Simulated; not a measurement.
## (InP)2(CdSe)2 [001] superlattice, started as zinc blende: phonon inputs changed

Which inputs matter for the phonons of (InP)2(CdSe)2 [001] superlattice, started as zinc blende, and which break the run?

Main program and level: unnamed code; DFT PBEsol, scalar-relativistic, plane waves, PAW.

The structure was built from a prototype and need not be the compound's stable phase.

### 1. Set-up

It takes space group Pmm2 (No. 25, orthorhombic). Conventional cell: a = 4.200 Å, b = 4.263 Å, c = 11.992 Å, α = 90.00°, β = 90.00°, γ = 90.00°. Cd has 2 P at 2.50 Å and 2 Se at 2.69 Å nearest. Cd has 4 Se at 2.58 to 2.68 Å nearest. Nearest to In lie 2 P at 2.51 Å and 2 Se at 2.67 Å. In has 4 P at 2.52 to 2.60 Å nearest. Nearest to P lie 4 In at 2.51 to 2.60 Å. P has 2 Cd at 2.50 Å and 2 In at 2.52 Å nearest. Farther neighbours and most contacts between anions are not listed.

### 2. Linear response at the zone centre

The cell comes from relaxations at this level that are not shown. The zone centre is the only wavevector solved here; it holds the modes that light can see, as far as symmetry allows. No field response is asked.

File input.yaml:

```yaml
crystal:
  lattice:
    - [2.9701559016, 2.9701559016, 0.0]
    - [-3.014740327, 3.014740327, 0.0]
    - [0.0, 0.0, 11.9924945439]
  atoms:
    - { symbol: Cd, position: [0.0, 0.0, 0.4811906035] }
    - { symbol: Cd, position: [0.5, 0.5, 0.742413829] }
    - { symbol: In, position: [0.0, 0.0, 0.0159509811] }
    - { symbol: In, position: [0.5, 0.5, 0.2555489634] }
    - { symbol: P, position: [0.5, 0.0, 0.1308604424] }
    - { symbol: P, position: [0.0, 0.5, 0.3715112349] }
    - { symbol: Se, position: [0.5, 0.0, 0.6212464786] }
    - { symbol: Se, position: [0.0, 0.5, 0.8812774675] }
kpoints:
  mp_grid: { grid: [8, 8, 4] }
hamiltonian:
  xc: pbesol
scf:
  occupations: { method: gaussian, width: 0.01 }
output:
  eigenvalues: true
phonons:
  method: dfpt
```

Started as:

```
dft run input.yaml --threads 4 --pin off --max-ram 14336MiB --backend cpu --events-out ev --progress --plain --runs-dir out
```

Numbers of over 12 decimals in the logs are rounded to 6 here.

What it wrote:

```text
zone centre: on kpoints.mp_grid the ground state, and the responses unless they are solved on pairs of k-points, stand on 102 of the mesh's 256 k-points, reduced under 2 symmetry operations, with k and −k counted as one. Each operation leaves every solved displacement unchanged or reverses it
Engine: dft, aarch64-unknown-linux-gnu
Pseudopotentials: kind: paw
Pseudopotential: Cd, paw, valence charge 20, recommended cutoff 420 eV (normal), Cd.paw
Pseudopotential: In, paw, valence charge 13, recommended cutoff 420 eV (normal), In.paw
Pseudopotential: P, paw, valence charge 5, recommended cutoff 420 eV (normal), P.paw
Pseudopotential: Se, paw, valence charge 16, recommended cutoff 420 eV (normal), Se.paw
Functional definition: PBEsol
  exchange = pbesol_x
  correlation = pbesol_c
Crystal: 8 atoms, lattice volume = 214.768 Å³
Basis set: ecut = 420 eV, 4189 PW (Γ), exchange–correlation on 60×60×162 points (8 copies of the dense FFT grid, shifted against one another)
Bands: 65, of which v1, the nominal top of the filled ones, is band 54 counted from 1 (53 counted from 0)
Symmetry: 4 space group operations
k-points: 102 of 256 (irreducible under 2 space group operations, time reversal used)
Non-local potential: Cd, projectors of the file, l = 0: 3, l = 1: 2, l = 2: 2, l = 3: 1
Non-local potential: In, projectors of the file, l = 0: 2, l = 1: 2, l = 2: 2, l = 3: 2
Non-local potential: P, projectors of the file, l = 0: 2, l = 1: 2, l = 2: 2
Non-local potential: Se, projectors of the file, l = 0: 2, l = 1: 2, l = 2: 3, l = 3: 1
PAW form: soft (Blöchl's): semilocal exchange-correlation on the pseudo side does not see the compensation charge
PAW frozen core: Cd, regenerated for the run's functional, and the local potential with it (the file was generated under x = pbe(κ = 0.804, μ = 0.219515), c = pbe(β = 0.066725))
PAW frozen core: In, regenerated for the run's functional, and the local potential with it (the file was generated under x = pbe(κ = 0.804, μ = 0.219515), c = pbe(β = 0.066725))
PAW frozen core: P, regenerated for the run's functional, and the local potential with it (the file was generated under x = pbe(κ = 0.804, μ = 0.219515), c = pbe(β = 0.066725))
PAW frozen core: Se, regenerated for the run's functional, and the local potential with it (the file was generated under x = pbe(κ = 0.804, μ = 0.219515), c = pbe(β = 0.066725))
PAW one-centre angular grid: Cd, 590 points (default); XC on 64 Gauss nodes
PAW one-centre angular grid: In, 590 points (default); XC on 64 Gauss nodes
PAW one-centre angular grid: P, 110 points (default); XC on 64 Gauss nodes
PAW one-centre angular grid: Se, 590 points (default); XC on 64 Gauss nodes
Initial density: superposition of atomic densities (neutral atoms: chi_scale 0, normalization atom), corrected by the library's trained network
Initial wavefunctions: pseudopotential atomic-orbital guess
Functional: x = pbesol(κ = 0.804, μ = 0.123457), c = pbesol(β = 0.046)
SCF iter   1: F=—  HF=-39750.228274 eV  |F-HF|=—  |Δ(HF+E_count)|=         —  Δρ=4.89e-3  dr2=8.13e-2  ethr=1.77e-3  ⟨swp⟩=7.3  Hψ=25767  notcnv=0  defer=9
preconditioner: auto → LDOS  [metal: Δε(μ)=0.009 eV  Ē_g=12.351 eV  σ=0.010 eV  W_gap=0.45  n_scr=56 (ndim 8)  ℏωp=21.5 eV  f_vac=0.112  D(μ)=0.82/eV (n_scr^D=2)  β→1.0]
SCF iter   2: F=—  HF=-39750.225350 eV  |F-HF|=—  |Δ(HF+E_count)|=   2.92e-3  Δρ=4.62e-3  dr2=6.77e-2  ethr=7.53e-5  ⟨swp⟩=3.2  Hψ=14948  notcnv=0  defer=535
preconditioner: auto → Resta (q_TF=auto, 2.433 Å⁻¹)  ε∞=4.0  [insulator: Δε(μ)=0.117 eV  Ē_g=12.420 eV  σ=0.010 eV  W_gap=1.00  n_scr=56 (ndim 8)  ℏωp=21.5 eV  f_vac=0.099  D(μ)=0.00/eV (n_scr^D=0)  ε∞_Penn≈4.0  β→0.5]
SCF iter   3: F=—  HF=-39750.203428 eV  |F-HF|=—  |Δ(HF+E_count)|=   2.19e-2  Δρ=5.44e-4  dr2=7.33e-4  ethr=6.26e-5  ⟨swp⟩=2.9  Hψ=9504  notcnv=0  defer=535
SCF iter   4: F=—  HF=-39750.203516 eV  |F-HF|=—  |Δ(HF+E_count)|=   8.74e-5  Δρ=1.89e-4  dr2=8.86e-5  ethr=6.79e-7  ⟨swp⟩=2.3  Hψ=10920  notcnv=0  defer=535
SCF iter   5: F=—  HF=-39750.203544 eV  |F-HF|=—  |Δ(HF+E_count)|=   2.86e-5  Δρ=6.68e-5  dr2=1.59e-5  ethr=8.21e-8  ⟨swp⟩=2.0  Hψ=10276  notcnv=0  defer=535
SCF iter   6: F=—  HF=-39750.203537 eV  |F-HF|=—  |Δ(HF+E_count)|=   7.78e-6  Δρ=2.58e-5  dr2=1.76e-6  ethr=1.47e-8  ⟨swp⟩=2.0  Hψ=10276  notcnv=0  defer=535
SCF iter   7: F=—  HF=-39750.203595 eV  |F-HF|=—  |Δ(HF+E_count)|=   5.84e-5  Δρ=1.10e-5  dr2=2.98e-7  ethr=1.63e-9  ⟨swp⟩=2.2  Hψ=9190  notcnv=0  defer=535
SCF iter   8: F=—  HF=-39750.203595 eV  |F-HF|=—  |Δ(HF+E_count)|=   3.48e-7  Δρ=2.21e-6  dr2=1.73e-8  ethr=2.76e-10  ⟨swp⟩=2.0  Hψ=10304  notcnv=0  defer=535
SCF iter   9: F=—  HF=-39750.203595 eV  |F-HF|=—  |Δ(HF+E_count)|=   1.39e-8  Δρ=8.14e-7  dr2=3.15e-9  ethr=1.60e-11  ⟨swp⟩=3.0  Hψ=11576  notcnv=0  defer=535
SCF iter  10: F=—  HF=-39750.203595 eV  |F-HF|=—  |Δ(HF+E_count)|=   1.36e-9  Δρ=3.22e-7  dr2=4.14e-10  ethr=2.92e-12  ⟨swp⟩=2.0  Hψ=10956  notcnv=0  defer=535
SCF iter  11: F=—  HF=-39750.203595 eV  |F-HF|=—  |Δ(HF+E_count)|=  3.64e-10  Δρ=1.48e-7  dr2=8.16e-11  ethr=1.00e-12  ⟨swp⟩=2.0  Hψ=10899  notcnv=0  defer=535
SCF iter  12: F=—  HF=-39750.203595 eV  |F-HF|=—  |Δ(HF+E_count)|=  1.46e-11  Δρ=5.09e-8  dr2=1.70e-11  ethr=1.00e-12  ⟨swp⟩=1.2  Hψ=6120  notcnv=0  defer=535
SCF iter  13: F=-39750.203595 eV  HF=-39750.203595 eV  |F-HF|=7.28e-12  |Δ(HF+E_count)|=    0.00e0  Δρ=1.87e-8  dr2=1.61e-12  ethr=1.00e-12  ⟨swp⟩=13.0  Hψ=32740  notcnv=0
SCF 1 converged in 13 iterations: F = -39750.203595 eV  dr2 = 1.61e-12
  greatest PAW one-centre occupation: 1.000 electrons in one spin orbital (limit 2), on the Cd atom at site 0 (counted from 0), in its partial waves of l = 0
DFPT response loops at Γ: preconditioner auto → Resta (q_TF=auto, 2.433 Å⁻¹)  ε∞=30.4 (no band partly filled); β = 1.00, the filter's whole step (`scf.mixing.beta` (0.50) is not read by the response loops at its default; to damp them type it under 1.00, their step now; it binds the ground state too); Broyden in place of MSR1
SCF converged after 13 iterations
Free energy (F): -39750.203595 eV
Harris-Foulkes:  -39750.203595 eV  (|F-HF|=7.28e-12)
Internal energy: -39750.203595 eV  (E = F + TS)
E sigma→0 (E₀):  -39750.203595 eV
Fermi energy:    7.455342 eV
--- Per-component energies (eV) ---
  E_band       = -1921.708379
  E_kinetic    = 1872.843900
  E_local      = -18060.531471  (includes V_loc(G=0)·N_el)
  E_nonlocal   = -307.254946
  E_hartree    = 8398.238239
  E_xc         = -1105.114840
  E_vxc        = -957.668827  (∫ρ·V_xc dr)
  E_paw        = -21040.584374  (= ΣΔE_a)
  E_vpaw       = -1265.572323  (= ΣTr[D̂ρ^β])
  E_aug_tail   = -0.001117  (compensation charges beyond the density's cutoff)
  E_ewald      = -9511.063804
  E_core_change = 3.264817  (= ΣΔE_core)
  E_smearing   = -0.000000  (= −TS)
  E_closure    = 0.000000  (closes the sum)
  Σ components = -39750.203595   (vs F -39750.203595, Δ=0.00e0)
--- Band table (eV; the first three rows and the last of 102) ---
  k-point 0: bands = [... 50 lower, 5.9733, 7.0334, 7.0704, 7.4228, 7.4879, 9.0276, 9.3074, 10.1216, ... 7 higher]
  k-point 1: bands = [... 50 lower, 6.2464, 6.4000, 6.9747, 7.3605, 8.1097, 9.0346, 9.2757, 9.8322, ... 7 higher]
  k-point 2: bands = [... 50 lower, 6.2145, 6.4815, 6.8201, 7.2909, 8.6726, 8.9994, 9.1496, 9.5570, ... 7 higher]
  k-point 101: bands = [... 50 lower, 4.8732, 4.9288, 5.3556, 5.4163, 9.5055, 9.8236, 10.0111, 10.4057, ... 7 higher]
--- Phonons (Γ-DFPT): 16 representative perturbations + reference, on 102 of 256 k-points (Σ response iterations 53) ---
  k mesh reduced under 2 symmetry operations, with k and −k counted as one. Each operation leaves every solved displacement unchanged or reverses it
  ASR residual: 5.884e-5 → 0.000e0 eV/Å²; symmetrization residual: 1.528e-5 eV/Å²
  ASR residual per site (eV/Å²): 1.15e-5 1.17e-5 3.29e-5 1.56e-5 9.52e-6 5.88e-5 4.39e-5 4.47e-5
  Γ frequencies (cm⁻¹): 0.00 0.00 0.00 33.29 40.50 46.98 47.26 55.74 62.82 96.98 98.48 144.78 150.61 154.84 166.29 178.85 192.97 200.11 269.50 294.57 305.57 307.95 319.48 336.35
  non-analytic LO–TO correction: not included (Born effective charges unavailable; polar crystals: no LO–TO splitting at Γ)
```

The job ended after 12 min (4 threads of Arm Neoverse V1, shared host; peak memory 4.3 GiB).

This step gave:

```yaml
volume_per_atom: 26.85 Å³
gap_on_the_k_mesh: 0.06502 eV
sum_rule_residual_before_enforcement: 5.88e-5 eV/Å²
point_group: mm2
highest_optical_mode_at_the_zone_centre_no_lo_to_term: 336.4 cm⁻¹
lowest_optical_zone_centre_mode: 33.29 cm⁻¹
```

Without the LO-TO term. Patterns of degenerate modes are one choice out of their space. The modes at Γ (shares of kinetic energy by element, %):

```csv
mode,frequency (cm⁻¹),symmetry,Cd %,In %,P %,Se %
1,0.0,acoustic,33,34,9,23
2,0.0,acoustic,33,34,9,23
3,0.0,acoustic,33,34,9,23
4,33.3,B1,71,3,1,26
5,40.5,B2,51,19,3,27
6,47.0,B2,39,37,8,16
7,47.3,B1,33,45,10,13
8,55.7,B2,24,62,12,2
9,62.8,B1,2,83,15,1
10,97.0,A1,36,35,5,23
11,98.5,A1,42,34,8,16
12,144.8,B1,34,0,0,65
13,150.6,A1,50,45,1,4
14,154.8,B1,27,0,0,72
15,166.3,B2,1,33,0,66
16,178.8,A1,34,2,1,63
17,193.0,A1,2,27,3,69
18,200.1,B2,35,0,0,65
19,269.5,B2,0,15,84,1
20,294.6,A1,2,14,82,1
21,305.6,A1,1,9,90,0
22,307.9,B2,16,0,83,0
23,319.5,B1,0,19,81,0
24,336.4,B1,0,16,84,0
```

Displacements in mode 4 (33.3 cm⁻¹), the largest set to 1:
```
Cd1 -0.71 -0.71  0.00
Cd2  1.00  1.00  0.00
In3 -0.10 -0.10  0.00
In4 -0.20 -0.20  0.00
P5  -0.11 -0.11  0.00
P6  -0.21 -0.21  0.00
Se7 -0.54 -0.54  0.00
Se8  0.71  0.71  0.00
```

Displacements in mode 17 (193.0 cm⁻¹), the largest set to 1:
```
Cd1  0.00  0.00  0.12
Cd2  0.00  0.00 -0.07
In3  0.00  0.00 -0.55
In4  0.00  0.00  0.12
P5   0.00  0.00 -0.28
P6   0.00  0.00  0.24
Se7  0.00  0.00 -0.44
Se8  0.00  0.00  1.00
```

Before it was imposed, the acoustic sum rule was missed by 5.9e-5 eV/Å². Small misses are needed for a sound result but don't prove that mesh and cutoff are converged. The lowest optical mode is real, 33.3 cm⁻¹.

### 3. Test: looser force threshold

The change under test: looser force threshold. Small displacements give small forces, which a loose threshold can swamp. Against the base run the input also has finite displacements, to which this key belongs, in place of linear response, in the unit cell and a cap on SCF iterations.

input.yaml, as its differences from that of step 2:

```diff
@@ -20,2 +20,3 @@
   occupations: { method: gaussian, width: 0.01 }
+  max_iter: 80
 output:
@@ -23,2 +24,5 @@
 phonons:
-  method: dfpt
+  method: fd
+  supercell: [1, 1, 1]
+  dr2_threshold: 0.0001
+  amplitude: 0.002
```

What it wrote:

```text
Warning: phonons.dr2_threshold = 1e-4 eV is looser than this run's default, which is 1e-7 eV or tighter. The error in the forces grows as the threshold's square root, so leave the key out unless less accurate forces are enough
[...]
Crystal: 8 atoms, lattice volume = 214.768 Å³
Basis set: ecut = 420 eV, 4189 PW (Γ), exchange–correlation on 60×60×162 points (8 copies of the dense FFT grid, shifted against one another)
Bands: 65, of which v1, the nominal top of the filled ones, is band 54 counted from 1 (53 counted from 0)
Symmetry: 4 space group operations
k-points: 75 of 256 (time reversal used)
[...]
SCF iter   1: F=—  HF=-39750.228266 eV  |F-HF|=—  |Δ(HF+E_count)|=         —  Δρ=4.89e-3  dr2=8.12e-2  ethr=1.77e-3  ⟨swp⟩=7.4  Hψ=18926  notcnv=0  defer=7
[...]
SCF iter   6: F=-39750.203595 eV  HF=-39750.203593 eV  |F-HF|=1.63e-6  |Δ(HF+E_count)|=   1.35e-5  Δρ=2.56e-5  dr2=1.73e-6  ethr=1.43e-8  ⟨swp⟩=12.0  Hψ=28122  notcnv=0
SCF 1 converged in 6 iterations: F = -39750.203595 eV  dr2 = 1.73e-6
[...]
Symmetry: 1 space group operations
k-points: 132 of 256 (time reversal used)
[...]
iter 1 solved again at ethr=5.84e-9 eV; its pass at ethr=3.10e-3 eV (dr2=6.31e-6 eV) is discarded
[...]
SCF iter   2: F=-39750.203579 eV  HF=-39750.203579 eV  |F-HF|=7.56e-7  |Δ(HF+E_count)|=   2.45e-5  Δρ=2.98e-5  dr2=1.50e-6  ethr=5.84e-9  ⟨swp⟩=5.6  Hψ=30928  notcnv=0
SCF 2 converged in 2 iterations: F = -39750.203579 eV  dr2 = 1.50e-6
[...]
SCF iter   2: F=-39750.203579 eV  HF=-39750.203578 eV  |F-HF|=1.72e-6  |Δ(HF+E_count)|=   2.62e-5  Δρ=2.34e-5  dr2=1.36e-6  ethr=4.06e-9  ⟨swp⟩=5.0  Hψ=31868  notcnv=0
SCF 3 converged in 2 iterations: F = -39750.203579 eV  dr2 = 1.36e-6
[...]
SCF iter   2: F=-39750.203584 eV  HF=-39750.203583 eV  |F-HF|=7.35e-7  |Δ(HF+E_count)|=   2.43e-5  Δρ=3.02e-5  dr2=1.35e-6  ethr=6.51e-9  ⟨swp⟩=6.0  Hψ=33223  notcnv=0
SCF 4 converged in 2 iterations: F = -39750.203584 eV  dr2 = 1.35e-6
[...]
SCF iter   2: F=-39750.203583 eV  HF=-39750.203582 eV  |F-HF|=1.74e-6  |Δ(HF+E_count)|=   2.61e-5  Δρ=2.35e-5  dr2=1.31e-6  ethr=4.25e-9  ⟨swp⟩=5.0  Hψ=32056  notcnv=0
SCF 5 converged in 2 iterations: F = -39750.203583 eV  dr2 = 1.31e-6
[...]
SCF iter   2: F=-39750.203576 eV  HF=-39750.203576 eV  |F-HF|=6.38e-7  |Δ(HF+E_count)|=   2.48e-5  Δρ=2.70e-5  dr2=1.79e-6  ethr=5.55e-9  ⟨swp⟩=6.0  Hψ=32246  notcnv=0
SCF 6 converged in 2 iterations: F = -39750.203576 eV  dr2 = 1.79e-6
[...]
SCF iter   2: F=-39750.203577 eV  HF=-39750.203575 eV  |F-HF|=1.67e-6  |Δ(HF+E_count)|=   2.62e-5  Δρ=2.40e-5  dr2=1.50e-6  ethr=4.35e-9  ⟨swp⟩=5.0  Hψ=31880  notcnv=0
SCF 7 converged in 2 iterations: F = -39750.203577 eV  dr2 = 1.50e-6
[...]
SCF iter   2: F=-39750.203582 eV  HF=-39750.203582 eV  |F-HF|=2.97e-7  |Δ(HF+E_count)|=   2.12e-5  Δρ=4.38e-5  dr2=2.97e-6  ethr=1.52e-8  ⟨swp⟩=6.0  Hψ=34856  notcnv=0
SCF 8 converged in 2 iterations: F = -39750.203582 eV  dr2 = 2.97e-6
[...]
SCF iter   2: F=-39750.203583 eV  HF=-39750.203581 eV  |F-HF|=1.68e-6  |Δ(HF+E_count)|=   2.56e-5  Δρ=2.63e-5  dr2=1.54e-6  ethr=5.45e-9  ⟨swp⟩=5.2  Hψ=31962  notcnv=0
SCF 9 converged in 2 iterations: F = -39750.203583 eV  dr2 = 1.54e-6
[...]
SCF iter   2: F=-39750.203577 eV  HF=-39750.203576 eV  |F-HF|=7.23e-7  |Δ(HF+E_count)|=   2.51e-5  Δρ=2.74e-5  dr2=1.76e-6  ethr=5.42e-9  ⟨swp⟩=5.5  Hψ=30729  notcnv=0
SCF 10 converged in 2 iterations: F = -39750.203577 eV  dr2 = 1.76e-6
[...]
SCF iter   2: F=-39750.203577 eV  HF=-39750.203575 eV  |F-HF|=1.66e-6  |Δ(HF+E_count)|=   2.61e-5  Δρ=2.41e-5  dr2=1.51e-6  ethr=4.58e-9  ⟨swp⟩=5.0  Hψ=31860  notcnv=0
SCF 11 converged in 2 iterations: F = -39750.203577 eV  dr2 = 1.51e-6
[...]
SCF iter   2: F=-39750.203581 eV  HF=-39750.203582 eV  |F-HF|=2.40e-7  |Δ(HF+E_count)|=   2.13e-5  Δρ=4.30e-5  dr2=2.87e-6  ethr=1.50e-8  ⟨swp⟩=6.0  Hψ=34775  notcnv=0
SCF 12 converged in 2 iterations: F = -39750.203581 eV  dr2 = 2.87e-6
[...]
SCF iter   2: F=-39750.203582 eV  HF=-39750.203581 eV  |F-HF|=1.66e-6  |Δ(HF+E_count)|=   2.55e-5  Δρ=2.65e-5  dr2=1.52e-6  ethr=5.46e-9  ⟨swp⟩=5.3  Hψ=31978  notcnv=0
SCF 13 converged in 2 iterations: F = -39750.203582 eV  dr2 = 1.52e-6
[...]
SCF iter   2: F=-39750.203579 eV  HF=-39750.203578 eV  |F-HF|=7.48e-7  |Δ(HF+E_count)|=   2.45e-5  Δρ=3.01e-5  dr2=1.48e-6  ethr=4.95e-9  ⟨swp⟩=6.0  Hψ=31681  notcnv=0
SCF 14 converged in 2 iterations: F = -39750.203579 eV  dr2 = 1.48e-6
[...]
SCF iter   2: F=-39750.203579 eV  HF=-39750.203577 eV  |F-HF|=1.76e-6  |Δ(HF+E_count)|=   2.63e-5  Δρ=2.31e-5  dr2=1.28e-6  ethr=3.98e-9  ⟨swp⟩=5.0  Hψ=31878  notcnv=0
SCF 15 converged in 2 iterations: F = -39750.203579 eV  dr2 = 1.28e-6
[...]
SCF iter   2: F=-39750.203584 eV  HF=-39750.203583 eV  |F-HF|=7.26e-7  |Δ(HF+E_count)|=   2.39e-5  Δρ=3.08e-5  dr2=1.48e-6  ethr=7.33e-9  ⟨swp⟩=6.0  Hψ=34653  notcnv=0
SCF 16 converged in 2 iterations: F = -39750.203584 eV  dr2 = 1.48e-6
[...]
SCF iter   2: F=-39750.203584 eV  HF=-39750.203582 eV  |F-HF|=1.74e-6  |Δ(HF+E_count)|=   2.62e-5  Δρ=2.39e-5  dr2=1.26e-6  ethr=4.09e-9  ⟨swp⟩=5.0  Hψ=32080  notcnv=0
SCF 17 converged in 2 iterations: F = -39750.203584 eV  dr2 = 1.26e-6
WARN: the harmonic batch's force constants are those of the typed 0.002 Å and are not confirmed by those of another step (scf.occupations.method, Limitations): at a shorter step the SCFs' stop would leave too much of the work: a tighter phonons.dr2_threshold lets one be taken
SCF converged after 6 iterations
Free energy (F): -39750.203595 eV
[...]
Internal energy: -39750.203595 eV  (E = F + TS)
E sigma→0 (E₀):  -39750.203595 eV
Fermi energy:    7.455784 eV
[...]
--- Forces (eV/Å), atoms counted from 1 ---
  atom   1  Cd     0.00000000    -0.00000000     0.00014099
  atom   2  Cd     0.00000000    -0.00000000     0.00004109
  atom   3  In     0.00000000     0.00000000    -0.00000072
  atom   4  In     0.00000000    -0.00000000     0.00020659
  atom   5  P     -0.00000000    -0.00000000    -0.00001854
  atom   6  P     -0.00000000     0.00000000    -0.00002619
  atom   7  Se    -0.00000000     0.00000000    -0.00024032
  atom   8  Se    -0.00000000     0.00000000     0.00006018
  max |Σ_I F_I| component: 1.63e-4 eV/Å
--- Band table (eV; the first three rows and the last of 75) ---
  k-point 0: bands = [... 50 lower, 5.9734, 7.0337, 7.0707, 7.4232, 7.4884, 9.0283, 9.3079, 10.1222, ... 7 higher]
  k-point 1: bands = [... 50 lower, 6.2466, 6.4004, 6.9750, 7.3608, 8.1102, 9.0353, 9.2762, 9.8327, ... 7 higher]
  k-point 2: bands = [... 50 lower, 6.2147, 6.4817, 6.8204, 7.2912, 8.6731, 9.0000, 9.1501, 9.5575, ... 7 higher]
  k-point 74: bands = [... 50 lower, 4.8733, 4.9292, 5.3558, 5.4167, 9.5061, 9.8240, 10.0117, 10.4065, ... 7 higher]
--- Phonons: 16 displaced members + reference (amplitude 0.002 Å, Σ member SCF iterations 32) ---
  symmetry images taken by strict's conditions (phonons.symmetry_images: auto; settled by no image being taken that strict refuses)
  ASR residual: 5.988e-1 → 0.000e0 eV/Å²; symmetrization residual: 1.559e-2 eV/Å²
  largest component of a force at the reference: 2.4e-4 eV/Å
[...]
density of states and harmonic sums: on the 15×15×6 q-mesh, interpolated from the force constants of a 1×1×1 supercell (no non-analytic term)
  largest difference from the sums on the solved wave vectors: F 3.52e-1 eV, S 6.10e-4 and C_V 2.58e-4 eV/K
  zero-point energy: 0.238636 eV/cell   skipped modes (ω ≤ 0): 3   left out of the sums: 9.26e-5 of the cell's modes: C_V's classical limit lies that fraction below 3 k_B per atom; for a crystal, a wire or a layer, F and S can be off by more, and a phonons.interpolated_qmesh denser along its periods is the remedy for the sampling
```

Wall time 5.5 min (4 threads); peak memory 1.7 GiB.

The run finished. A setting was moved off its sound value on purpose, so it serves as a test and not as the result.

The fault put into the input: a force threshold too loose for the displacement.

(Part 1 of 2 ends here.)

[Logs are printed without paths, hosts, clocks, repeated set-up lines and the standing remarks that a program may print on its own settings, such as how far it seeks lower states.]

[Hosts, paths, dates, database ids (printed as entryN), source tags and the programs' standing remarks are cut or masked in the printed files.]
